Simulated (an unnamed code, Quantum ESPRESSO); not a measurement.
# V(110), 4 layers, one monolayer of Li on longbridge sites against a metal electrode, part 3 of 6

Aim: potential against charge for V(110), 4 layers, one monolayer of Li on longbridge sites facing a metal electrode, and the capacitance that follows.

Quantum ESPRESSO 7.5; plane-wave DFT, PBE, GBRV ultrasoft pseudopotentials; geometry by the unnamed code with PAW datasets.

So far. Step 3 (Ground state: charge -0.0193 e): Inside the slab this potential holds the local part of the pseudopotentials, which can be repulsive at the nuclei; only its value in the vacuum has a meaning of its own. Step 3 (Ground state: charge -0.0193 e): Gauss's law asks for a slope of 180.95 q/A = -0.542 eV/Å in the gap; the run gives -0.539.

**4. SCF with pw.x: charge -0.0097 e**

The charge is stepped; where the run before has converged, its density is the start.

File q1.in:

```
&control
  prefix = 'q1'
  outdir = './out'
  pseudo_dir = './pseudo'
  calculation = 'scf'
  tprnfor = .true.
/
&system
  ibrav = 0
  nat = 5
  ntyp = 2
  ecutwfc = 40
  ecutrho = 200
  occupations = 'smearing'
  smearing = 'mv'
  degauss = 0.02
  assume_isolated = 'esm'
  esm_bc = 'bc3'
  tot_charge = -0.0097
/
&electrons
  conv_thr = 1e-08
  mixing_beta = 0.4
  electron_maxstep = 120
  mixing_mode = 'local-TF'
  startingpot = 'file'
/
ATOMIC_SPECIES
  V   50.9415  v_pbe_v1.4.uspp.F.UPF
  Li  6.9400  li_pbe_v1.4.uspp.F.UPF
CELL_PARAMETERS angstrom
  2.13546247920000 -1.51000000000000 0.00000000000000
  2.13546247920000 1.51000000000000 0.00000000000000
  0.00000000000000 0.00000000000000 24.40638743760000
ATOMIC_POSITIONS crystal
  V   0.000000000000 0.000000000000 -0.101970056682
  V   0.500000000000 0.500000000000 -0.014474007382
  V   -0.000000000000 -0.000000000000 0.071231307135
  V   0.500000000000 0.500000000000 0.153285545736
  Li  -0.000000000000 -0.000000000000 0.250709808080
K_POINTS automatic
  12 12 1 0 0 0
```

Started as:

```
$ cp -r out/q0.save out/q1.save
$ OMP_NUM_THREADS=1 mpirun -n 4 pw.x -nk 4 -in q1.in > q1.out
```

The log of the run:

```text
[banner, memory and clock lines left out]
Program PWSCF v.7.5 starts
[...]
Message from routine setup:
[...]
number of electrons       =        55.01
     number of Kohn-Sham states=           33
     kinetic-energy cutoff     =      40.0000  Ry
     charge density cutoff     =     200.0000  Ry
[...]
number of k points=    43  Marzari-Vanderbilt smearing, width (Ry)=  0.0200
[...]
Dense  grid:    50665 G-vectors     FFT dimensions: (  24,  24, 216)
[...]
The initial density is read from file :
[...]
negative rho (up, down):  8.046E-03 0.000E+00
     Starting wfcs are   45 randomized atomic wfcs
[...]
negative rho (up, down):  8.020E-03 0.000E+00
[...]
estimated scf accuracy    <       4.93333376 Ry
[...]
negative rho (up, down):  7.875E-03 0.000E+00
[...]
estimated scf accuracy    <       2.06228442 Ry
[...]
negative rho (up, down):  7.868E-03 0.000E+00
[...]
estimated scf accuracy    <       0.15078507 Ry
[...]
negative rho (up, down):  7.892E-03 0.000E+00
[...]
estimated scf accuracy    <       0.05758073 Ry
[...]
negative rho (up, down):  7.923E-03 0.000E+00
[...]
estimated scf accuracy    <       0.47972240 Ry
[...]
negative rho (up, down):  7.949E-03 0.000E+00
[...]
estimated scf accuracy    <       0.02935494 Ry
[...]
negative rho (up, down):  7.957E-03 0.000E+00
[...]
estimated scf accuracy    <       0.04293326 Ry
[...]
negative rho (up, down):  7.931E-03 0.000E+00
[...]
estimated scf accuracy    <       0.02117659 Ry
[...]
negative rho (up, down):  7.924E-03 0.000E+00
[...]
estimated scf accuracy    <       0.00192533 Ry
[...]
negative rho (up, down):  7.921E-03 0.000E+00
[...]
estimated scf accuracy    <       0.00240542 Ry
[...]
negative rho (up, down):  7.930E-03 0.000E+00
[...]
estimated scf accuracy    <       0.00326425 Ry
[...]
negative rho (up, down):  7.934E-03 0.000E+00
[...]
estimated scf accuracy    <       0.00219185 Ry
[...]
negative rho (up, down):  7.945E-03 0.000E+00
[...]
estimated scf accuracy    <       0.00030711 Ry
[...]
negative rho (up, down):  7.943E-03 0.000E+00
[...]
estimated scf accuracy    <       0.00291624 Ry
[...]
negative rho (up, down):  7.950E-03 0.000E+00
[...]
estimated scf accuracy    <       0.00101248 Ry
[...]
negative rho (up, down):  7.948E-03 0.000E+00
[...]
estimated scf accuracy    <       0.00027921 Ry
[...]
negative rho (up, down):  7.942E-03 0.000E+00
[...]
estimated scf accuracy    <       0.00248595 Ry
[...]
negative rho (up, down):  7.953E-03 0.000E+00
[...]
estimated scf accuracy    <       0.00024874 Ry
[...]
negative rho (up, down):  7.980E-03 0.000E+00
[...]
estimated scf accuracy    <       0.00004215 Ry
[...]
negative rho (up, down):  7.947E-03 0.000E+00
[...]
estimated scf accuracy    <       0.00040038 Ry
[...]
negative rho (up, down):  7.946E-03 0.000E+00
[...]
estimated scf accuracy    <       0.00022961 Ry
[...]
negative rho (up, down):  7.943E-03 0.000E+00
[...]
estimated scf accuracy    <       0.00026543 Ry
[...]
negative rho (up, down):  7.944E-03 0.000E+00
[...]
estimated scf accuracy    <       0.00005265 Ry
[...]
negative rho (up, down):  7.944E-03 0.000E+00
[...]
estimated scf accuracy    <       0.00002722 Ry
[...]
negative rho (up, down):  7.944E-03 0.000E+00
[...]
estimated scf accuracy    <       0.00002670 Ry
[...]
negative rho (up, down):  7.946E-03 0.000E+00
[...]
estimated scf accuracy    <       0.00002150 Ry
[...]
negative rho (up, down):  7.974E-03 0.000E+00
[...]
estimated scf accuracy    <       0.00002558 Ry
[...]
negative rho (up, down):  7.984E-03 0.000E+00
[...]
estimated scf accuracy    <       0.00001720 Ry
[...]
negative rho (up, down):  7.975E-03 0.000E+00
[...]
estimated scf accuracy    <       0.00001135 Ry
[...]
negative rho (up, down):  8.016E-03 0.000E+00
[...]
estimated scf accuracy    <       0.00000457 Ry
[...]
negative rho (up, down):  8.001E-03 0.000E+00
[...]
estimated scf accuracy    <       0.00001522 Ry
[...]
negative rho (up, down):  8.017E-03 0.000E+00
[...]
estimated scf accuracy    <       0.00001225 Ry
[...]
negative rho (up, down):  8.026E-03 0.000E+00
[...]
estimated scf accuracy    <       0.00000175 Ry
[...]
negative rho (up, down):  8.058E-03 0.000E+00
[...]
estimated scf accuracy    <       0.00000242 Ry
[...]
negative rho (up, down):  8.054E-03 0.000E+00
[...]
estimated scf accuracy    <       0.00000171 Ry
[...]
negative rho (up, down):  8.053E-03 0.000E+00
[...]
estimated scf accuracy    <       0.00000024 Ry
[...]
negative rho (up, down):  8.054E-03 0.000E+00
[...]
estimated scf accuracy    <       0.00000004 Ry
[...]
negative rho (up, down):  8.056E-03 0.000E+00
[...]
the Fermi energy is    -2.7886 ev
!    total energy              =    -594.64488301 Ry
     estimated scf accuracy    <          5.9E-09 Ry
     smearing contrib. (-TS)   =       0.00110491 Ry
     internal energy E=F+TS    =    -594.64598792 Ry
[...]
one-electron contribution =  -61030.09254086 Ry
     hartree contribution      =   30500.91840636 Ry
     xc contribution           =     -81.82595124 Ry
     ewald contribution        =   30016.35409782 Ry
     convergence has been achieved in  38 iterations
     negative rho (up, down):  8.056E-03 0.000E+00
[...]
Total force =     0.029478     Total SCF correction =     0.000299
[...]
```

This step gave:

| Quantity | Value |
| --- | --- |
| Fermi energy | -2.789 eV |
| slope of the potential above | -0.2706 eV/Å |
| vacuum line at the upper end of the cell, over the Fermi level | 2.789 eV |

The electrode's potential over the Fermi level goes from 1.831 to 2.789 eV, the far face's from 4.841 to 4.841 eV.

**5. Ground state**

q2.in, as its differences from the input of step 4:

```diff
@@ -1,3 +1,3 @@
 &control
-  prefix = 'q1'
+  prefix = 'q2'
   outdir = './out'
@@ -18,3 +18,3 @@
   esm_bc = 'bc3'
-  tot_charge = -0.0097
+  tot_charge = 0.0
 /
```

Started as:

```
$ cp -r out/q1.save out/q2.save
$ OMP_NUM_THREADS=1 mpirun -n 4 pw.x -nk 4 -in q2.in > q2.out
```

The log of the run:

```text
[banner, memory and clock lines left out]
Program PWSCF v.7.5 starts
[...]
Message from routine setup:
[...]
number of electrons       =        55.00
     number of Kohn-Sham states=           34
     kinetic-energy cutoff     =      40.0000  Ry
     charge density cutoff     =     200.0000  Ry
[...]
number of k points=    43  Marzari-Vanderbilt smearing, width (Ry)=  0.0200
[...]
Dense  grid:    50665 G-vectors     FFT dimensions: (  24,  24, 216)
[...]
The initial density is read from file :
[...]
negative rho (up, down):  8.054E-03 0.000E+00
     Starting wfcs are   45 randomized atomic wfcs
[...]
negative rho (up, down):  8.015E-03 0.000E+00
[...]
estimated scf accuracy    <       4.94499015 Ry
[...]
negative rho (up, down):  7.875E-03 0.000E+00
[...]
estimated scf accuracy    <       2.25530343 Ry
[...]
negative rho (up, down):  7.872E-03 0.000E+00
[...]
estimated scf accuracy    <       0.15726218 Ry
[...]
negative rho (up, down):  7.896E-03 0.000E+00
[...]
estimated scf accuracy    <       0.04607732 Ry
[...]
negative rho (up, down):  7.922E-03 0.000E+00
[...]
estimated scf accuracy    <       0.24510308 Ry
[...]
negative rho (up, down):  7.951E-03 0.000E+00
[...]
estimated scf accuracy    <       0.02473485 Ry
[...]
negative rho (up, down):  7.950E-03 0.000E+00
[...]
estimated scf accuracy    <       0.03423756 Ry
[...]
negative rho (up, down):  7.938E-03 0.000E+00
[...]
estimated scf accuracy    <       0.02296656 Ry
[...]
negative rho (up, down):  7.931E-03 0.000E+00
[...]
estimated scf accuracy    <       0.00129014 Ry
[...]
negative rho (up, down):  7.933E-03 0.000E+00
[...]
estimated scf accuracy    <       0.00373343 Ry
[...]
negative rho (up, down):  7.935E-03 0.000E+00
[...]
estimated scf accuracy    <       0.00306155 Ry
[...]
negative rho (up, down):  7.949E-03 0.000E+00
[...]
estimated scf accuracy    <       0.00279738 Ry
[...]
negative rho (up, down):  7.944E-03 0.000E+00
[...]
estimated scf accuracy    <       0.00799313 Ry
[...]
negative rho (up, down):  7.944E-03 0.000E+00
[...]
estimated scf accuracy    <       0.00425593 Ry
[...]
negative rho (up, down):  7.945E-03 0.000E+00
[...]
estimated scf accuracy    <       0.00013387 Ry
[...]
negative rho (up, down):  7.941E-03 0.000E+00
[...]
estimated scf accuracy    <       0.00350502 Ry
[...]
negative rho (up, down):  7.944E-03 0.000E+00
[...]
estimated scf accuracy    <       0.00240817 Ry
[...]
negative rho (up, down):  7.956E-03 0.000E+00
[...]
estimated scf accuracy    <       0.00061644 Ry
[...]
negative rho (up, down):  7.982E-03 0.000E+00
[...]
estimated scf accuracy    <       0.00000550 Ry
[...]
negative rho (up, down):  7.980E-03 0.000E+00
[...]
estimated scf accuracy    <       0.00001333 Ry
[...]
negative rho (up, down):  7.994E-03 0.000E+00
[...]
estimated scf accuracy    <       0.00001094 Ry
[...]
negative rho (up, down):  8.059E-03 0.000E+00
[...]
estimated scf accuracy    <       0.00007487 Ry
[...]
negative rho (up, down):  8.044E-03 0.000E+00
[...]
estimated scf accuracy    <       0.00000761 Ry
[...]
negative rho (up, down):  8.048E-03 0.000E+00
[...]
estimated scf accuracy    <       0.00000024 Ry
[...]
negative rho (up, down):  8.046E-03 0.000E+00
[...]
estimated scf accuracy    <       0.00000017 Ry
[...]
negative rho (up, down):  8.050E-03 0.000E+00
[...]
estimated scf accuracy    <       0.00000036 Ry
[...]
negative rho (up, down):  8.058E-03 0.000E+00
[...]
estimated scf accuracy    <       0.00000012 Ry
[...]
negative rho (up, down):  8.056E-03 0.000E+00
[...]
estimated scf accuracy    <       0.00000005 Ry
[...]
negative rho (up, down):  8.057E-03 0.000E+00
[...]
estimated scf accuracy    <       0.00000007 Ry
[...]
negative rho (up, down):  8.056E-03 0.000E+00
[...]
estimated scf accuracy    <       0.00000010 Ry
[...]
negative rho (up, down):  8.056E-03 0.000E+00
[...]
estimated scf accuracy    <       0.00000002 Ry
[...]
negative rho (up, down):  8.059E-03 0.000E+00
[...]
estimated scf accuracy    <       0.00000002 Ry
[...]
negative rho (up, down):  8.063E-03 0.000E+00
[...]
the Fermi energy is    -3.7996 ev
!    total energy              =    -594.64198621 Ry
     estimated scf accuracy    <          5.7E-09 Ry
     smearing contrib. (-TS)   =       0.00102880 Ry
     internal energy E=F+TS    =    -594.64301500 Ry
[...]
one-electron contribution =  -61025.99425953 Ry
     hartree contribution      =   30496.82103749 Ry
     xc contribution           =     -81.82389078 Ry
     ewald contribution        =   30016.35409782 Ry
     convergence has been achieved in  33 iterations
     negative rho (up, down):  8.063E-03 0.000E+00
[...]
Total force =     0.029517     Total SCF correction =     0.000523
[...]
```

Numbers from this step:

```
Fermi energy                                                   : -3.800 eV
vacuum line at the lower end of the cell, over the Fermi level : 4.833 eV
slope of the potential above                                   : 8.67e-4 eV/Å
vacuum line at the upper end of the cell, over the Fermi level : 3.800 eV
```

The run needed 33 iterations to bring the estimated error under 1e-08 Ry.

The electrode's potential over the Fermi level goes from 2.789 to 3.800 eV, the far face's from 4.841 to 4.833 eV.

**6. SCF with pw.x: charge 0.0097 e**

q3.in, as its differences from the input of step 5:

```diff
@@ -1,3 +1,3 @@
 &control
-  prefix = 'q2'
+  prefix = 'q3'
   outdir = './out'
@@ -18,3 +18,3 @@
   esm_bc = 'bc3'
-  tot_charge = 0.0
+  tot_charge = 0.0097
 /
```

Started as:

```
$ cp -r out/q2.save out/q3.save
$ OMP_NUM_THREADS=1 mpirun -n 4 pw.x -nk 4 -in q3.in > q3.out
```

The log of the run:

```text
[banner, memory and clock lines left out]
Program PWSCF v.7.5 starts
[...]
Message from routine setup:
[...]
number of electrons       =        54.99
     number of Kohn-Sham states=           33
     kinetic-energy cutoff     =      40.0000  Ry
     charge density cutoff     =     200.0000  Ry
[...]
number of k points=    43  Marzari-Vanderbilt smearing, width (Ry)=  0.0200
[...]
Dense  grid:    50665 G-vectors     FFT dimensions: (  24,  24, 216)
[...]
The initial density is read from file :
[...]
negative rho (up, down):  8.062E-03 0.000E+00
     Starting wfcs are   45 randomized atomic wfcs
[...]
negative rho (up, down):  8.076E-03 0.000E+00
[...]
estimated scf accuracy    <       4.93412291 Ry
[...]
negative rho (up, down):  7.883E-03 0.000E+00
[...]
estimated scf accuracy    <       2.09167666 Ry
[...]
negative rho (up, down):  7.881E-03 0.000E+00
[...]
estimated scf accuracy    <       0.15914151 Ry
[...]
negative rho (up, down):  7.890E-03 0.000E+00
[...]
estimated scf accuracy    <       0.05280054 Ry
[...]
negative rho (up, down):  7.922E-03 0.000E+00
[...]
estimated scf accuracy    <       0.69643729 Ry
[...]
negative rho (up, down):  7.947E-03 0.000E+00
[...]
estimated scf accuracy    <       0.02786417 Ry
[...]
negative rho (up, down):  7.961E-03 0.000E+00
[...]
estimated scf accuracy    <       0.05705649 Ry
[...]
negative rho (up, down):  7.944E-03 0.000E+00
[...]
estimated scf accuracy    <       0.04210873 Ry
[...]
negative rho (up, down):  7.932E-03 0.000E+00
[...]
estimated scf accuracy    <       0.00611727 Ry
[...]
negative rho (up, down):  7.935E-03 0.000E+00
[...]
estimated scf accuracy    <       0.00275415 Ry
[...]
negative rho (up, down):  7.934E-03 0.000E+00
[...]
estimated scf accuracy    <       0.00460565 Ry
[...]
negative rho (up, down):  7.927E-03 0.000E+00
[...]
estimated scf accuracy    <       0.00623894 Ry
[...]
negative rho (up, down):  7.932E-03 0.000E+00
[...]
estimated scf accuracy    <       0.01781740 Ry
[...]
negative rho (up, down):  7.938E-03 0.000E+00
[...]
estimated scf accuracy    <       0.00022438 Ry
[...]
negative rho (up, down):  7.940E-03 0.000E+00
[...]
estimated scf accuracy    <       0.00410873 Ry
[...]
negative rho (up, down):  7.941E-03 0.000E+00
[...]
estimated scf accuracy    <       0.00352396 Ry
[...]
negative rho (up, down):  7.946E-03 0.000E+00
[...]
estimated scf accuracy    <       0.00018724 Ry
[...]
negative rho (up, down):  7.948E-03 0.000E+00
[...]
estimated scf accuracy    <       0.00712043 Ry
[...]
negative rho (up, down):  7.947E-03 0.000E+00
[...]
estimated scf accuracy    <       0.00569725 Ry
[...]
negative rho (up, down):  7.989E-03 0.000E+00
[...]
estimated scf accuracy    <       0.00092654 Ry
[...]
negative rho (up, down):  8.009E-03 0.000E+00
[...]
estimated scf accuracy    <       0.00014583 Ry
[...]
negative rho (up, down):  8.063E-03 0.000E+00
[...]
estimated scf accuracy    <       0.00003959 Ry
[...]
negative rho (up, down):  8.049E-03 0.000E+00
[...]
estimated scf accuracy    <       0.00004858 Ry
[...]
negative rho (up, down):  8.022E-03 0.000E+00
[...]
estimated scf accuracy    <       0.00001789 Ry
[...]
negative rho (up, down):  8.027E-03 0.000E+00
[...]
estimated scf accuracy    <       0.00000708 Ry
[...]
negative rho (up, down):  8.040E-03 0.000E+00
[...]
estimated scf accuracy    <       0.00000993 Ry
[...]
negative rho (up, down):  8.026E-03 0.000E+00
[...]
estimated scf accuracy    <       0.00000845 Ry
[...]
negative rho (up, down):  8.027E-03 0.000E+00
[...]
estimated scf accuracy    <       0.00000560 Ry
[...]
negative rho (up, down):  8.060E-03 0.000E+00
[...]
estimated scf accuracy    <       0.00000523 Ry
[...]
negative rho (up, down):  8.052E-03 0.000E+00
[...]
estimated scf accuracy    <       0.00001759 Ry
[...]
negative rho (up, down):  8.064E-03 0.000E+00
[...]
estimated scf accuracy    <       0.00002374 Ry
[...]
negative rho (up, down):  8.087E-03 0.000E+00
[...]
estimated scf accuracy    <       0.00003911 Ry
[...]
negative rho (up, down):  8.070E-03 0.000E+00
[...]
estimated scf accuracy    <       0.00005445 Ry
[...]
negative rho (up, down):  8.069E-03 0.000E+00
[...]
estimated scf accuracy    <       0.00001221 Ry
[...]
negative rho (up, down):  8.060E-03 0.000E+00
[...]
estimated scf accuracy    <       0.00000705 Ry
[...]
negative rho (up, down):  8.051E-03 0.000E+00
[...]
estimated scf accuracy    <       0.00000336 Ry
[...]
negative rho (up, down):  8.075E-03 0.000E+00
[...]
estimated scf accuracy    <       0.00000012 Ry
[...]
negative rho (up, down):  8.069E-03 0.000E+00
[...]
estimated scf accuracy    <       0.00000112 Ry
[...]
negative rho (up, down):  8.064E-03 0.000E+00
[...]
estimated scf accuracy    <       0.00000037 Ry
[...]
negative rho (up, down):  8.071E-03 0.000E+00
[...]
estimated scf accuracy    <       0.00000003 Ry
[...]
negative rho (up, down):  8.070E-03 0.000E+00
[...]
estimated scf accuracy    <       0.00000003 Ry
[...]
negative rho (up, down):  8.070E-03 0.000E+00
[...]
the Fermi energy is    -4.8408 ev
!    total energy              =    -594.63863208 Ry
     estimated scf accuracy    <          6.3E-09 Ry
     smearing contrib. (-TS)   =       0.00095228 Ry
     internal energy E=F+TS    =    -594.63958436 Ry
[...]
one-electron contribution =  -61021.78987936 Ry
     hartree contribution      =   30492.61772437 Ry
     xc contribution           =     -81.82152719 Ry
     ewald contribution        =   30016.35409782 Ry
     convergence has been achieved in  42 iterations
     negative rho (up, down):  8.070E-03 0.000E+00
[...]
Total force =     0.029542     Total SCF correction =     0.000690
[...]
```

Numbers from this step:

```
Fermi energy                                                   : -4.841 eV
vacuum line at the lower end of the cell, over the Fermi level : 4.840 eV
slope of the potential above                                   : 0.2727 eV/Å
vacuum line at the upper end of the cell, over the Fermi level : 4.841 eV
```

The electrode's potential over the Fermi level goes from 3.800 to 4.841 eV, the far face's from 4.833 to 4.840 eV.

(Continued in part 4 of 6.)

[Logs are printed without paths, hosts, clocks, repeated set-up lines and the standing remarks that a program may print on its own settings, such as how far it seeks lower states.]

[Hosts, paths, dates, database ids (printed as entryN), source tags and the programs' standing remarks are cut or masked in the printed files.]

[Maps of the electrostatic potential energy from the unnamed code leave out the sawtooth potential of an applied field or a dipole correction, so their vacuum need not be flat; planar profiles and work functions include it.]
